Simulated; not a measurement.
# GeS (puckered): the gap up the ladder of methods

Aim: the gap of GeS (puckered) at several levels of theory on one structure, with the time that each takes.

Calculated with an electronic-structure code; density functionals, hybrids and G0W0, plane waves, PAW.

## Step 1: Starting point

The cell holds 4 atoms: 2 Ge and 2 S. Its edges and angles: a = 4.278 Å, b = 3.690 Å, c = 28.300 Å, α = 90.0°, β = 90.0°, γ = 90.0°. Vacuum lies along c.

The structure was relaxed with PBE-D3(BJ). In the band run's own cell and settings the largest force is 0.06 eV/Å. The runs that relaxed it are not among those shown. The default PAW set here is soft_2. Its files were made with PBE. The Coulomb interaction is cut off across the vacuum.

## Step 2: PBE on the 4×6×1 mesh

Levels along a band path and on the mesh show where this functional puts the band edges.

This step: DFT, PBE, plane waves, PAW.

input.yaml reads:

```yaml
crystal:
  lattice:
    - [4.2775017456, 0.0, 0.0]
    - [0.0, 3.6898623799, 0.0]
    - [0.0, 0.0, 28.3]
  atoms:
    - { symbol: Ge, position: [0.1204438303, 0.25, 0.4549281133] }
    - { symbol: Ge, position: [0.6204438303, 0.75, 0.5450718867] }
    - { symbol: S, position: [0.5055561697, 0.75, 0.4617549208] }
    - { symbol: S, position: [1.0055561697, 0.25, 0.5382450792] }
  periodic: [true, true, false]
kpoints:
  mp_grid: { grid: [4, 6, 1] }
  band_path:
    path: [[0, 0, 0], [0.5, 0, 0], [0.5, 0.5, 0], [0, 0.5, 0], [0, 0, 0]]
    npoints: 10
hamiltonian:
  xc: pbe
scf:
  occupations: { method: fermi_dirac, width: 0.02 }
  n_extra_bands: 5
output:
  eigenvalues: true
  forces: true
  stress: true
  write_density: true
  write_potential: true
  elf: true
  volumetric_format: npy
```

Run with:

```bash
$ dft run input.yaml --threads 3 --pin off --max-ram 92160MiB --backend cuda --events-out ev --progress --plain --runs-dir out --devices 1 --max-vram 13GiB
```

Numbers of over 12 decimals in the logs are rounded to 6 here.

The program printed:

```text
scf.n_extra_bands = 5 over 20 filled bands (N_el = 40.0): the run solves 25 bands
GPUs: using 1 of 1 available (devices: 1).
Engine: dft, x86_64-unknown-linux-gnu
Pseudopotentials: kind: paw
Pseudopotential: Ge, paw, valence charge 14, recommended cutoff 420 eV (normal), Ge.paw
Pseudopotential: S, paw, valence charge 6, recommended cutoff 420 eV (normal), S.paw
Functional definition: PBE
  parameter kappa = 0.804
  parameter beta = 0.066725
  exchange = pbe_x(kappa = kappa, mu = beta*pi^2/3)
  correlation = pbe_c(beta = beta)
device memory: the entry about to start is reckoned to put 2.5 GiB on a device that reports 51.8 GiB free (of which the cap on the GPU budget leaves the run 13.0 GiB)
GPU FFT provider: cuFFT
GPU libraries: cuBLAS 13.8.2, cuFFT 12.4.0, cuSOLVER 12.3.4
Crystal: 4 atoms, lattice volume = 446.670 Å³
Basis set: ecut = 420 eV, 8765 PW (Γ), exchange–correlation on 60×50×384 points (8 copies of the dense FFT grid, shifted against one another)
Bands: 25, of which v1, the nominal top of the filled ones, is band 20 counted from 1 (19 counted from 0)
Symmetry: 4 space group operations
Space group: Pmn21 (ITA 31), of the structure as read, at distance tolerance 7.6e-5 Å
k-points: 12 of 24 (time reversal used)
Non-local potential: Ge, projectors of the file, l = 0: 2, l = 1: 2, l = 2: 3, l = 3: 1
Non-local potential: S, projectors of the file, l = 0: 2, l = 1: 2, l = 2: 2
PAW form: soft (Blöchl's): semilocal exchange-correlation on the pseudo side does not see the compensation charge
PAW one-centre angular grid: Ge, 590 points (default); XC on 64 Gauss nodes
PAW one-centre angular grid: S, 110 points (default); XC on 64 Gauss nodes
Initial density: superposition of atomic densities (neutral atoms: chi_scale 0, normalization atom), corrected by the library's trained network
Initial wavefunctions: pseudopotential atomic-orbital guess
GPU buffer pool allocated for 144000 grid points (all kernels)
GPU transforms: local potential and band sums: pruned to the plane-wave sphere, on 30×25×192
Functional: x = pbe(κ = 0.804, μ = 0.219515), c = pbe(β = 0.066725)
SCF iter   1: F=—  HF=-10395.031947 eV  |F-HF|=—  |Δ(HF+E_count)|=         —  Δρ=1.05e-3  dr2=9.66e-3  ethr=1.77e-3  ⟨swp⟩=10.5  Hψ=1854  notcnv=0
preconditioner: auto → Resta (q_TF=auto, 1.825 Å⁻¹)  ε∞=1.8  [insulator: Δε(μ)=1.836 eV  Ē_g=8.996 eV  σ=0.020 eV  W_gap=1.00  n_scr=44 (ndim 8)  ℏωp=7.9 eV  f_vac=0.765  D(μ)=0.00/eV (n_scr^D=0)  ε∞_Penn≈1.8  vacuum switching on, ρ_ref=5.9e-3 e/Å³]
SCF iter   2: F=—  HF=-10395.029956 eV  |F-HF|=—  |Δ(HF+E_count)|=   1.99e-3  Δρ=4.42e-4  dr2=1.46e-3  ethr=2.42e-5  ⟨swp⟩=4.2  Hψ=865  notcnv=0  defer=12
SCF iter   3: F=—  HF=-10395.030294 eV  |F-HF|=—  |Δ(HF+E_count)|=   3.38e-4  Δρ=1.53e-4  dr2=1.83e-4  ethr=3.65e-6  ⟨swp⟩=3.6  Hψ=658  notcnv=0  defer=12
SCF iter   4: F=—  HF=-10395.030317 eV  |F-HF|=—  |Δ(HF+E_count)|=   2.31e-5  Δρ=6.33e-5  dr2=3.36e-5  ethr=4.57e-7  ⟨swp⟩=2.6  Hψ=555  notcnv=0  defer=12
SCF iter   5: F=—  HF=-10395.030343 eV  |F-HF|=—  |Δ(HF+E_count)|=   2.54e-5  Δρ=1.95e-5  dr2=1.69e-6  ethr=8.39e-8  ⟨swp⟩=3.3  Hψ=653  notcnv=0  defer=12
SCF iter   6: F=—  HF=-10395.030343 eV  |F-HF|=—  |Δ(HF+E_count)|=   5.01e-7  Δρ=6.01e-6  dr2=1.45e-7  ethr=4.22e-9  ⟨swp⟩=3.4  Hψ=619  notcnv=0  defer=12
SCF iter   7: F=-10395.030343 eV  HF=-10395.030343 eV  |F-HF|=1.35e-8  |Δ(HF+E_count)|=   1.33e-7  Δρ=1.22e-6  dr2=6.93e-9  ethr=2.50e-10  ⟨swp⟩=19.8  Hψ=3225  notcnv=0
SCF 1 converged in 7 iterations: F = -10395.030343 eV  dr2 = 6.93e-9
[...]
device memory: the entry about to start is reckoned to put 3.1 GiB on a device that reports 51.3 GiB free (of which the cap on the GPU budget leaves the run 13.0 GiB)
NSCF: frozen V_eff on 41 k-points
SCF converged after 7 iterations
Free energy (F): -10395.030343 eV
Harris-Foulkes:  -10395.030343 eV  (|F-HF|=1.35e-8)
Internal energy: -10395.030343 eV  (E = F + TS)
E sigma→0 (E₀):  -10395.030343 eV
Fermi energy:    -4.106877 eV
--- Per-component energies (eV) ---
  E_band       = -788.924574
  E_kinetic    = 431.001140
  E_local      = -56346.877284  (includes V_loc(G=0)·N_el)
  E_nonlocal   = 885.476779
  E_hartree    = 27580.056032
  E_xc         = -343.903981
  E_vxc        = -301.525220  (∫ρ·V_xc dr)
  E_paw        = -5230.240990  (= ΣΔE_a)
  E_vpaw       = -617.118662  (= ΣTr[D̂ρ^β])
  E_aug_tail   = 0.000598  (compensation charges beyond the density's cutoff)
  E_ewald      = 22629.457362
  E_smearing   = -0.000000  (= −TS)
  E_closure    = 0.000000  (closes the sum)
  Σ components = -10395.030343   (vs F -10395.030343, Δ=0.00e0)
--- Forces (eV/Å), atoms counted from 1 ---
  atom   1  Ge     0.00260422     0.00000000    -0.01775989
  atom   2  Ge     0.00260422     0.00000000     0.01775989
  atom   3  S     -0.00260624    -0.00000000    -0.05869366
  atom   4  S     -0.00260624    -0.00000000     0.05869366
  max |Σ_I F_I| component: 4.05e-6 eV/Å
--- 2D stress c σ (N/m, compression-positive) ---
        0.516451       0.000000       0.000000
        0.000000       0.607404       0.000000
        0.000000       0.000000       0.000000
  P = ½ c Tr σ = 0.5619 N/m
--- Band table (eV; the first three rows and the last of 12) ---
  k-point 0: bands = [... 16 lower, -7.9863, -6.6030, -6.5466, -5.0126, -3.1944, -1.9720 (-1.9720°), -1.2582 (-1.2582°), -0.5604, ... 1 higher]
  k-point 1: bands = [... 16 lower, -8.0393, -6.8604, -6.1454, -5.1722, -2.9714, -1.9110, -1.1245 (-1.1245°), -0.9486, ... 1 higher]
  k-point 2: bands = [... 16 lower, -7.5541, -6.9060, -5.7410, -5.6682, -3.1626, -2.2934, -2.0594, -1.7872, ... 1 higher]
  k-point 11: bands = [... 16 lower, -8.6013, -8.6013, -6.2994, -6.2994, -1.3079, -1.3079, 0.0410, 0.0410, ... 1 higher]
  ° read free of the cell's end (the report's vacuum.weakly_bound_levels)
```

Run time: 6 s. Hardware: 1 × NVIDIA H100 80GB HBM3 (shared by 6 runs) with 3 threads of AMD EPYC 7R13 (Zen 3), shared host; peak memory 1.1 GiB; 8.7 s of CPU time.

Reading the cycles: dr2 is the Hartree energy of the density residual (eV), the measure of convergence; HF is the Harris–Foulkes estimate of the energy, which meets the free energy F at convergence.

This step gave:

| Quantity | Value |
| --- | --- |
| filled bands | 20 |
| gap | 1.585 eV |
| valence top at | k = (0.400, 0.000, 0.000) |
| conduction bottom at | k = (0.000, 0.400, 0.000) |
| least direct gap | 1.818 eV |
| cell height | 28.3 Å |
| thickness between outer atoms | 2.551 Å |
| ionisation potential (top face) | 4.873 eV |
| electron affinity (top face) | 3.288 eV |

Over mesh and path the gap is 1.585 eV, from k = (0.400, 0.000, 0.000) to k = (0.000, 0.400, 0.000). The least direct gap found is 1.818 eV, at k = Γ. On the 4×6×1 mesh alone the same run gives 1.818 eV, so that mesh misses an edge of PBE: 1.818 − 1.585 = +0.233 eV.

## Step 3: PBE+SOC on the 4×6×1 mesh

This run has two-component orbitals with spin-orbit coupling.

This step: DFT, PBE with spin-orbit coupling, plane waves, PAW.

input.yaml, the sections that differ from step 2:

```yaml
kpoints:
  mp_grid: { grid: [4, 6, 1] }
  band_path:
    path:
      - [0.0, 0.0, 0.0]
      - [0.5, 0.0, 0.0]
      - [0.5, 0.5, 0.0]
      - [0.0, 0.5, 0.0]
      - [0.4, 0.0, 0.0]
      - [0.0, 0.4, 0.0]
    npoints: 1
scf:
  occupations: { method: fixed }
  n_extra_bands: 10
magnetization:
  noncollinear: true
  spin_orbit: true
output:
  eigenvalues: true
  forces: true
  stress: true
# crystal, hamiltonian: as in step 2
```

The program printed:

```text
[...]
GPUs: using 1 of 1 available (devices: 1).
[...]
non-collinear run that drives no moment, with spin-orbit: no starting moment large enough to seed its density (crystal.atoms[].spin), no starting occupations that ask for one, no magnetisation constraint and no magnetic field, so the semilocal B_xc is pinned to zero
[...]
GPU FFT provider: cuFFT
GPU libraries: cuBLAS 13.8.2, cuFFT 12.4.0, cuSOLVER 12.3.4
Crystal: 4 atoms, lattice volume = 446.670 Å³
Basis set: ecut = 420 eV, 8765 PW (Γ), exchange–correlation on 60×50×384 points (8 copies of the dense FFT grid, shifted against one another)
Bands: 50, of which v1, the nominal top of the filled ones, is band 40 counted from 1 (39 counted from 0)
Symmetry: 4 space group operations + 4 with time reversal
[...]
k-points: 12 of 24 (time reversal used)
[...]
atom   2  Ge     0.00385671    -0.00000000     0.01673048
  atom   3  S     -0.00384472     0.00000000    -0.05790160
  atom   4  S     -0.00384472     0.00000000     0.05790160
  max |Σ_I F_I| component: 2.40e-5 eV/Å
--- 2D stress c σ (N/m, compression-positive) ---
        0.515177       0.000000       0.000000
        0.000000       0.602517       0.000000
        0.000000       0.000000       0.000000
  P = ½ c Tr σ = 0.5588 N/m
--- Band table (eV; the first three rows and the last of 12) ---
  k-point 0: bands = [... 36 lower, -6.5309, -6.5309, -5.0122, -5.0122, -3.1984, -3.1984, -1.9741 (-1.9741°), -1.9741 (-1.9741°), ... 6 higher]
  k-point 1: bands = [... 36 lower, -6.1805, -6.1156, -5.1740, -5.1695, -2.9768, -2.9765, -1.9620, -1.8607, ... 6 higher]
  k-point 2: bands = [... 36 lower, -5.7658, -5.7314, -5.6729, -5.6524, -3.1977, -3.1359, -2.3060, -2.2979, ... 6 higher]
  k-point 11: bands = [... 36 lower, -6.3190, -6.3190, -6.2816, -6.2816, -1.3322, -1.3322, -1.2923, -1.2923, ... 6 higher]
  ° read free of the cell's end (the report's vacuum.weakly_bound_levels)
[key lines of the parts left out:]
SCF converged after 8 iterations
Magnetization: |M| = 0.0000 μB,  M = (+0.0000, +0.0000, +0.0000) μB
Free energy (F): -10395.236710 eV
Fermi energy:    -5.012231 eV
```

Elapsed: 11 s, on 1 × NVIDIA H100 80GB HBM3 (shared by 6 runs) with 3 threads; peak memory 1.1 GiB.

This step gave:

| Item | Value |
| --- | --- |
| gap | 1.552 eV |
| valence top at | k = (0.400, 0.000, 0.000) |
| conduction bottom at | k = (0.000, 0.400, 0.000) |
| least direct gap | 1.814 eV |
| cell height | 28.3 Å |
| thickness between outer atoms | 2.551 Å |
| ionisation potential (top face) | 4.873 eV |
| electron affinity (top face) | 3.321 eV |

Over mesh and listed points the gap is 1.552 eV, from k = (0.400, 0.000, 0.000) to k = (0.000, 0.400, 0.000). The least direct gap found is 1.814 eV, at k = Γ. On the 4×6×1 mesh alone the same run gives 1.814 eV, so that mesh misses an edge of PBE+SOC: 1.814 − 1.552 = +0.262 eV. PBE+SOC against PBE: 1.552 − 1.585 = −0.033 eV, with the same mesh, set of files (read in its fully relativistic form for the spin-orbit run) and cutoff, and both edges at the same k points. The spin-orbit run sees mesh and listed points alone, so its gap is an upper bound: the coupling can move an edge off these points, the more so as this crystal has no centre of inversion, and the change over the zone, its sign included where it is small, is not known.

## Step 4: HSE06 on the 4×6×1 mesh

HSE06 mixes in a quarter of exact exchange at short range.

This step: DFT, HSE06, plane waves, PAW.

input.yaml: that of step 3 with these lines changed.

```diff
@@ -23,12 +23,7 @@
 hamiltonian:
-  xc: pbe
+  xc: hse06
 scf:
   occupations: { method: fixed }
-  n_extra_bands: 10
-magnetization:
-  noncollinear: true
-  spin_orbit: true
+  n_extra_bands: 5
 output:
   eigenvalues: true
-  forces: true
-  stress: true
```

The program printed:

```text
[...]
GPUs: using 1 of 1 available (devices: 1).
[...]
davidson cushion auto → on  (no smearing: the cushion is to keep the highest requested band from converging to the state above it; pin scf.eigensolver.cushion to override)
[...]
GPU FFT provider: cuFFT
GPU libraries: cuBLAS 13.8.2, cuFFT 12.4.0, cuSOLVER 12.3.4
Crystal: 4 atoms, lattice volume = 446.670 Å³
Basis set: ecut = 420 eV, 8765 PW (Γ)
[...]
k-point 0: bands = [... 16 lower, -8.7864, -7.2600, -7.2038, -5.5005, -2.9498, -1.6919, -0.8424, -0.4076, ... 1 higher]
  k-point 1: bands = [... 16 lower, -8.8244, -7.5786, -6.7013, -5.6735, -2.7038, -1.5579, -0.7333, -0.5281, ... 1 higher]
  k-point 2: bands = [... 16 lower, -8.3171, -7.6454, -6.2408, -6.1822, -2.9276, -1.9617, -1.7294, -1.4530, ... 1 higher]
  k-point 11: bands = [... 16 lower, -9.4338, -9.4338, -6.9285, -6.9285, -0.9323, -0.9323, 0.5452, 0.5452, ... 1 higher]
  the weakly bound empty levels are not read free of the cell's end (exact_exchange)
[key lines of the parts left out:]
Free energy (F): -10397.536318 eV
Fermi energy:    -5.500532 eV
```

It took 28 s on 1 × NVIDIA H100 80GB HBM3 (shared by 6 runs) with 3 threads; peak memory 1.6 GiB.

This step gave:

| Quantity | Value |
| --- | --- |
| gap | 2.198 eV |
| valence top at | k = (0.400, 0.000, 0.000) |
| conduction bottom at | k = (0.000, 0.400, 0.000) |
| least direct gap | 2.548 eV |
| ionisation potential (top face) | 5.269 eV |
| electron affinity (top face) | 3.071 eV |
| exact-exchange fraction | 0.25 |

Over mesh and listed points the gap is 2.198 eV, from k = (0.400, 0.000, 0.000) to k = (0.000, 0.400, 0.000). The least direct gap found is 2.548 eV, at k = (0.400, 0.000, 0.000). On the 4×6×1 mesh alone the same run gives 2.551 eV, so that mesh misses an edge of HSE06: 2.551 − 2.198 = +0.353 eV. HSE06 against PBE: 2.198 − 1.585 = +0.613 eV, with the same mesh, files and cutoff, and both edges at the same k points.

[end of part 1 of 2]

[Paths, hosts, dates, memory and timing lines, banners, echoed tables and standing remarks are left out of the program output.]

[Logs are printed without paths, hosts, clocks, repeated set-up lines and the standing remarks that a program may print on its own settings, such as how far it seeks lower states.]

[Runs of the session that timed out or met a known fault of the program may be left out.]

[Cells called generated may have been cut or substituted from an entry of the Crystallography Open Database or the Materials Project.]

[Hosts, paths, dates, database ids (printed as entryN), source tags and the programs' standing remarks are cut or masked in the printed files.]
